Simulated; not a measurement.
# Transmission past a defect: zigzag graphene nanoribbon (N = 4, H edges), N in place of one C, part 4 of 4

Aim: how much does this defect scatter, and at which energies?

DFT PBE, plane waves, PAW; relaxation of a wire's period (the session's first sound run).

So far. Step 3 (Bands of the perfect wire): At the computed energy nearest the Fermi level there are 1 spin-up and 1 spin-down channels, and the thermal average gives 1.00 G₀. Step 4 (Relaxation of the scattering region): The largest force component on a free atom ends at 0.037 eV/Å, under the limit of 0.04. N ends nearest to C at 1.41 Å, C at 1.41 Å and C at 1.42 Å.

## 5. The open system

This step: DFT PBE, plane waves, PAW; transmission of a junction in a wire.

The cell is now read as a scatterer between two semi-infinite leads, named by two sites one period apart. The scattering states in its self-consistent potential are matched to the leads' states at each energy. One point across is taken, as for a wire in vacuum.

Input file input.yaml:

```yaml
crystal:
  lattice:
    - [16.24, 0.0, 0.0]
    - [0.0, 7.0, 0.0]
    - [0.0, 0.0, 22.1619200074]
  atoms:
    - { symbol: H, position: [0.21414059, 0.5, 0.0] }
    - { symbol: C, position: [0.281389749, 0.5, 0.0], spin: 0.13 }
    - { symbol: C, position: [0.455769519, 0.5, 0.0] }
    - { symbol: C, position: [0.544230481, 0.5, 0.0] }
    - { symbol: C, position: [0.718610251, 0.5, 0.0], spin: 0.13 }
    - { symbol: H, position: [0.78585941, 0.5, 0.0] }
    - { symbol: C, position: [0.323314942, 0.5, 0.055555556] }
    - { symbol: C, position: [0.412337968, 0.5, 0.055555556] }
    - { symbol: C, position: [0.587662032, 0.5, 0.055555556] }
    - { symbol: C, position: [0.676685058, 0.5, 0.055555556] }
    - { symbol: H, position: [0.21414059, 0.5, 0.111111111] }
    - { symbol: C, position: [0.281389749, 0.5, 0.111111111], spin: 0.13 }
    - { symbol: C, position: [0.455769519, 0.5, 0.111111111] }
    - { symbol: C, position: [0.544230481, 0.5, 0.111111111] }
    - { symbol: C, position: [0.718610251, 0.5, 0.111111111], spin: 0.13 }
    - { symbol: H, position: [0.78585941, 0.5, 0.111111111] }
    - { symbol: C, position: [0.323314942, 0.5, 0.166666667] }
    - { symbol: C, position: [0.412337968, 0.5, 0.166666667] }
    - { symbol: C, position: [0.587662032, 0.5, 0.166666667] }
    - { symbol: C, position: [0.676685058, 0.5, 0.166666667] }
    - { symbol: H, position: [0.21414059, 0.5, 0.222222222] }
    - { symbol: C, position: [0.281389749, 0.5, 0.222222222], spin: 0.13 }
    - { symbol: C, position: [0.455769519, 0.5, 0.222222222] }
    - { symbol: C, position: [0.544230481, 0.5, 0.222222222] }
    - { symbol: C, position: [0.718610251, 0.5, 0.222222222], spin: 0.13 }
    - { symbol: H, position: [0.78585941, 0.5, 0.222222222] }
    - { symbol: C, position: [0.323314942, 0.5, 0.277777778] }
    - { symbol: C, position: [0.412337968, 0.5, 0.277777778] }
    - { symbol: C, position: [0.587662032, 0.5, 0.277777778] }
    - { symbol: C, position: [0.676685058, 0.5, 0.277777778] }
    - { symbol: H, position: [0.2145724317, 0.5, 0.3337400968] }
    - { symbol: C, position: [0.2818111681, 0.5, 0.3334661386], spin: 0.12 }
    - { symbol: C, position: [0.4559397829, 0.5, 0.3333068205] }
    - { symbol: C, position: [0.544025865, 0.5, 0.3334564319] }
    - { symbol: C, position: [0.7183921631, 0.5, 0.3337297293], spin: -0.07 }
    - { symbol: H, position: [0.785615402, 0.5, 0.3340001392] }
    - { symbol: C, position: [0.323906468, 0.5, 0.3889928344] }
    - { symbol: C, position: [0.4129513083, 0.5, 0.3889711225], spin: 0.06 }
    - { symbol: C, position: [0.587490896, 0.5, 0.3895033693] }
    - { symbol: C, position: [0.6764562485, 0.5, 0.3888130776] }
    - { symbol: H, position: [0.214725516, 0.5, 0.4443357928] }
    - { symbol: C, position: [0.2819567984, 0.5, 0.4444030934], spin: 0.12 }
    - { symbol: C, position: [0.4561982095, 0.5, 0.4447182753] }
    - { symbol: C, position: [0.5442853898, 0.5, 0.4447168015] }
    - { symbol: C, position: [0.7161190803, 0.5, 0.4450583908], spin: -0.09 }
    - { symbol: H, position: [0.7831584131, 0.5, 0.4470397145] }
    - { symbol: C, position: [0.323636097, 0.5, 0.5000467446] }
    - { symbol: C, position: [0.4123916202, 0.5, 0.5000614397], spin: 0.07 }
    - { symbol: "N", position: [0.5865446411, 0.5, 0.5001012485] }
    - { symbol: C, position: [0.6741609265, 0.5, 0.5001169637] }
    - { symbol: H, position: [0.2145638355, 0.5, 0.5555897693] }
    - { symbol: C, position: [0.2817949668, 0.5, 0.5556378975], spin: 0.12 }
    - { symbol: C, position: [0.4561618865, 0.5, 0.555418316] }
    - { symbol: C, position: [0.5443156138, 0.5, 0.5554849701] }
    - { symbol: C, position: [0.7162402548, 0.5, 0.5551640292], spin: -0.09 }
    - { symbol: H, position: [0.7832768438, 0.5, 0.5530854864] }
    - { symbol: C, position: [0.3235802639, 0.5, 0.6111095832] }
    - { symbol: C, position: [0.4127195599, 0.5, 0.6110976077], spin: 0.06 }
    - { symbol: C, position: [0.5876938305, 0.5, 0.6106606036] }
    - { symbol: C, position: [0.6767108234, 0.5, 0.6114479623] }
    - { symbol: H, position: [0.21414059, 0.5, 0.666666667] }
    - { symbol: C, position: [0.281389749, 0.5, 0.666666667], spin: 0.13 }
    - { symbol: C, position: [0.455769519, 0.5, 0.666666667] }
    - { symbol: C, position: [0.544230481, 0.5, 0.666666667] }
    - { symbol: C, position: [0.718610251, 0.5, 0.666666667], spin: 0.13 }
    - { symbol: H, position: [0.78585941, 0.5, 0.666666667] }
    - { symbol: C, position: [0.323314942, 0.5, 0.722222222] }
    - { symbol: C, position: [0.412337968, 0.5, 0.722222222] }
    - { symbol: C, position: [0.587662032, 0.5, 0.722222222] }
    - { symbol: C, position: [0.676685058, 0.5, 0.722222222] }
    - { symbol: H, position: [0.21414059, 0.5, 0.777777778] }
    - { symbol: C, position: [0.281389749, 0.5, 0.777777778], spin: 0.13 }
    - { symbol: C, position: [0.455769519, 0.5, 0.777777778] }
    - { symbol: C, position: [0.544230481, 0.5, 0.777777778] }
    - { symbol: C, position: [0.718610251, 0.5, 0.777777778], spin: 0.13 }
    - { symbol: H, position: [0.78585941, 0.5, 0.777777778] }
    - { symbol: C, position: [0.323314942, 0.5, 0.833333333] }
    - { symbol: C, position: [0.412337968, 0.5, 0.833333333] }
    - { symbol: C, position: [0.587662032, 0.5, 0.833333333] }
    - { symbol: C, position: [0.676685058, 0.5, 0.833333333] }
    - { symbol: H, position: [0.21414059, 0.5, 0.888888889] }
    - { symbol: C, position: [0.281389749, 0.5, 0.888888889], spin: 0.13 }
    - { symbol: C, position: [0.455769519, 0.5, 0.888888889] }
    - { symbol: C, position: [0.544230481, 0.5, 0.888888889] }
    - { symbol: C, position: [0.718610251, 0.5, 0.888888889], spin: 0.13 }
    - { symbol: H, position: [0.78585941, 0.5, 0.888888889] }
    - { symbol: C, position: [0.323314942, 0.5, 0.944444444] }
    - { symbol: C, position: [0.412337968, 0.5, 0.944444444] }
    - { symbol: C, position: [0.587662032, 0.5, 0.944444444] }
    - { symbol: C, position: [0.676685058, 0.5, 0.944444444] }
magnetization:
  spin_polarized: true
kpoints:
  mp_grid: { grid: [1, 1, 4] }
scf:
  occupations: { method: fermi_dirac, width: 0.05 }
hamiltonian:
  xc: pbe
output:
  transmission:
    e_range: [-1.5, 1.5]
    de: 0.035
    kmesh: [1, 1]
    reduced_basis: true
    leads: [[81, 1]]
  dos: { projected: true, e_range: [-4, 3] }
  write_potential: true
  write_density: true
  volumetric_format: npy
  elf: true
```

On the command line:

```
> dft run input.yaml --threads 16 --pin off --max-ram 61440MiB --backend cuda --events-out ev --progress --plain --runs-dir out
```

Numbers of over 12 decimals in the logs are rounded to 6 here.

Log:

```text
[...]
Crystal: 90 atoms, lattice volume = 2519.367 Å³
Basis set: ecut = 420 eV, 49311 PW (Γ)
Bands: 245, of which v1, the nominal top of the filled ones, is band 154 counted from 1 (153 counted from 0)
Symmetry: 2 space group operations
[...]
k-points: 3 of 4 (time reversal used)
[...]
Starting moments: Σ|m| = 2.36 μB on 21 of 90 sites
[...]
SCF iter   1: F=—  HF=-18533.815628 eV  |F-HF|=—  |Δ(HF+E_count)|=         —  Δρ=3.63e-2 (↑3.55e-2 ↓3.63e-2)  dr2=1.33e2  dr2_m=4.83e-2  M=1.123 μB ∫|m|=1.559 μB  β_m=0.30  ethr=3.10e-3  ⟨swp⟩=6.0  Hψ=6932  notcnv=0  defer=290
[...]
SCF iter   2: F=—  HF=-18502.022048 eV  |F-HF|=—  |Δ(HF+E_count)|=    3.18e1  Δρ=2.31e-2 (↑2.27e-2 ↓2.31e-2)  dr2=5.42e1  dr2_m=3.33e-2  M=1.246 μB ∫|m|=1.678 μB  β_m=0.30  ethr=3.10e-3  ⟨swp⟩=2.0  Hψ=2660  notcnv=0  defer=496
[...]
SCF iter  15: F=—  HF=-18482.427403 eV  |F-HF|=—  |Δ(HF+E_count)|=   2.72e-3  Δρ=4.20e-4 (↑4.03e-4 ↓4.20e-4)  dr2=7.39e-5  dr2_m=3.90e-3  M=2.448 μB ∫|m|=3.392 μB  β_m=0.30  ethr=3.63e-8  ⟨swp⟩=3.0  Hψ=2267  notcnv=0  defer=498
[...]
SCF iter  19: F=—  HF=-18482.440522 eV  |F-HF|=—  |Δ(HF+E_count)|=   1.86e-3  Δρ=3.46e-4 (↑3.21e-4 ↓3.46e-4)  dr2=1.67e-4  dr2_m=2.56e-3  M=2.755 μB ∫|m|=3.823 μB  β_m=0.08  ethr=2.41e-8  ⟨swp⟩=3.0  Hψ=2770  notcnv=0  defer=498
[...]
SCF 1 converged in 33 iterations: F = -18482.447498 eV  dr2 = 1.34e-9
[...]
SCF converged after 33 iterations
[...]
--- Transmission ---
  basis      : 1001 plane waves across, 32 finite elements along
  points     : 1, standing for a mesh of 1 x 1
  on the GPU : 1 up, 1 down of these points
[...]
crystal 0  : C8H2, at the sites [81, 1], period 2.4624 Å, over 14.77 Å; its Hamiltonian steps by up to 33.0 meV: too much for a lead, lay more layers or, if its atoms are ordered, name the step of that order
[...]
filled         : 65.7 meV under the level at which it is neutral
    channels       : 1.000000e0 up, 1.000000e0 down
[...]
junction   : crystal 0 to crystal 0, 1.15 to 20.85 Å
    transmission   : 8.228677e-1 up, 3.682873e-2 down
    conductance    : 2.4241e13 S/m² at 300 K (2.4910e13 on every other energy)
    error estimate : 2.8 % from the energy spacing and 0.1 % from band edges of the leads and from resonances (wavevectors taken as independent; lower de), 338.7 % from the steps of its leads' Hamiltonians or their offsets (lay more layers), 80.6 % from the distance to neutral
    resistance     : 2.2062e-2 Ω µm² beyond half of each lead's own
```

The job ended after 1.9 min (1 × NVIDIA GB200 with 16 threads of Arm Neoverse V2, shared host; peak memory 13 GiB; 17 min of CPU time).

This step gave:

```
energy at zero smearing                                       : -18482.4133 eV
total moment                                                  : 2.902 μB
absolute moment                                               : 4.191 μB
transmission at the energy nearest the Fermi level, spin up   : 0.8229
transmission at the energy nearest the Fermi level, spin down : 0.03683
step of the lead's Hamiltonian                                : 33 meV
conductance of the junction                                   : 0.3557 G₀
```

The transmission by energy, zero at the Fermi level:

```
energy (eV)  spin up  spin down
      -1.50    0.949      0.953
      -1.40    0.947      0.951
      -1.29    0.945      0.949
      -1.19    0.942      0.947
      -1.08    0.940      0.945
      -0.97    0.937      0.942
      -0.87    0.934      0.939
      -0.77    0.932      0.934
      -0.69    0.932      0.930
      -0.59    0.935      0.923
      -0.48    0.955      0.911
      -0.38     1.76      0.892
      -0.34     1.97      0.883
      -0.28     1.64      0.857
      -0.17        0      0.777
      -0.07        0      0.517
       0.01    0.823     0.0368
       0.04    0.867       0.13
       0.14    0.862      0.791
       0.25    0.857      0.896
       0.35    0.848      0.878
       0.46    0.837      0.856
       0.56    0.822      0.834
       0.67    0.802      0.811
       0.74    0.787      0.795
       0.84    0.759      0.767
       0.95    0.723      0.735
       1.05    0.678      0.697
       1.16    0.622       0.65
       1.26    0.549      0.591
       1.37    0.455      0.515
       1.48    0.336      0.414
```

The open channels of the lead by energy, zero at the Fermi level:

```
energy (eV)  spin up  spin down
      -1.50        1          1
      -1.43        1          1
      -1.32        1          1
      -1.25        1          1
      -1.19        1          1
      -1.11        1          1
      -1.01        1          1
      -0.94        1          1
      -0.87        1          1
      -0.77        1          1
      -0.69        1          1
      -0.62        1          1
      -0.52        1          1
      -0.45        1          1
      -0.38        2          1
      -0.31        2          1
      -0.20        0          1
      -0.14        0          1
      -0.07        0          1
       0.01        1          1
       0.04        1          1
       0.11        1          2
       0.18        1          0
       0.28        1          1
       0.35        1          1
       0.42        1          1
       0.49        1          1
       0.60        1          1
       0.67        1          1
       0.74        1          1
       0.84        1          1
       0.92        1          1
       0.98        1          1
       1.09        1          1
       1.16        1          1
       1.23        1          1
       1.30        1          1
       1.41        1          1
       1.48        1          1
```

By hand: the program gives 2.4241 × 10^13 S/m² over the cell's cross-section of 113.68 Å² = 1.137 × 10^-18 m², so one cell conducts 2.756 × 10^-5 S. Divided by G0 = 2e²/h = 7.748 × 10^-5 S this is 0.356 G0, a resistance of 36.3 kΩ.

The conductance is 0.356 G₀, with 1 spin-up and 1 spin-down channels open in the lead; the transmission at the nearest energy alone would give 0.430 G₀, so T(E) varies within the thermal window. The lead's Hamiltonian steps by 33.0 meV, which the program calls too much for a lead. The largest term of the program's error estimate is 339 %, from the steps of its leads' Hamiltonians or their offsets.

## 6. Results

| Quantity | Value |
| --- | --- |
| conductance of the perfect wire | 1.00 G₀ |
| conductance, N in place of one C | 0.356 G₀ (one error term of 339 %, so a rough value at best) |

What this shows: Summed over the computed window, 80 % of the lead's open channels pass the defect; the conductance at 300 K is 0.356 G₀. With N in place of one C, 37 % of the conductance of that run's own lead (0.952 G₀) is left. A plain interpolation of the computed T(E) gives 0.421 G₀ for that run; the program's 0.356 G₀ comes from its own average, which also places band edges between the computed energies. Transport is coherent and elastic here: the atoms are frozen, so scattering by vibrations plays no part. In the perfect wire the moments were started parallel, and no opposed start was run; on zigzag edges the opposed order usually lies lower and opens a gap, so this is probably not the ground state. No search over magnetic orders was made; another may lie lower. In 1 run the program finds the step of the lead's Hamiltonian too large, so longer leads may change the transmission. One term of the program's error estimate for a conductance, of a junction or of the perfect wire, reaches 339 % in this session.

[Logs are printed without paths, hosts, clocks, repeated set-up lines and the standing remarks that a program may print on its own settings, such as how far it seeks lower states.]

[Hosts, paths, dates, database ids (printed as entryN), source tags and the programs' standing remarks are cut or masked in the printed files.]
